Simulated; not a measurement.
The 3-layer graphene (ABC) between two gates. The cell holds 6 atoms: 6 C. Cell: a = 2.465 Å, b = 2.465 Å, c = 43.480 Å, α = 90.0°, β = 90.0°, γ = 120.0°. Regions: layer 1: graphene, 2 atoms (2 C); layer 2: graphene, 2 atoms (2 C); layer 3: graphene, 2 atoms (2 C). Vacuum lies along c. The calculation used plane-wave DFT, PBE-D3(BJ), built-in PAW (and 1 further level or step), with cutoff 420 eV, 66×66×1 k-mesh, Fermi-Dirac occupations, smearing width 0.02585 eV, 3 layers, stack 3-layer graphene (ABC), gates two, opposite, displacement field 0, distance from the layer to a gate 4.5 Å in one of its runs. The gap with uncharged gates is none, the electrostatic distance between the gates is 8.23 Å and the geometric distance between the gates is 15.8 Å. The gap at 5.43 V/nm is 0.190 eV. It took 9 runs, 11 min in all on 4 threads of Arm Neoverse V1, shared host (the runs of this entry). The field opens a gap, 0.19 eV at 5.4 V/nm. The layers screen the field: the voltage is that of a vacuum gap 7.5 Å narrower than the real distance. The program's warnings: xc potential rough in thin density.

[Hosts, paths, dates, database ids (printed as entryN), source tags and the programs' standing remarks are cut or masked in the printed files.]

[Maps of the electrostatic potential energy from the program leave out the sawtooth potential of an applied field or a dipole correction, so their vacuum need not be flat; planar profiles and work functions include it.]
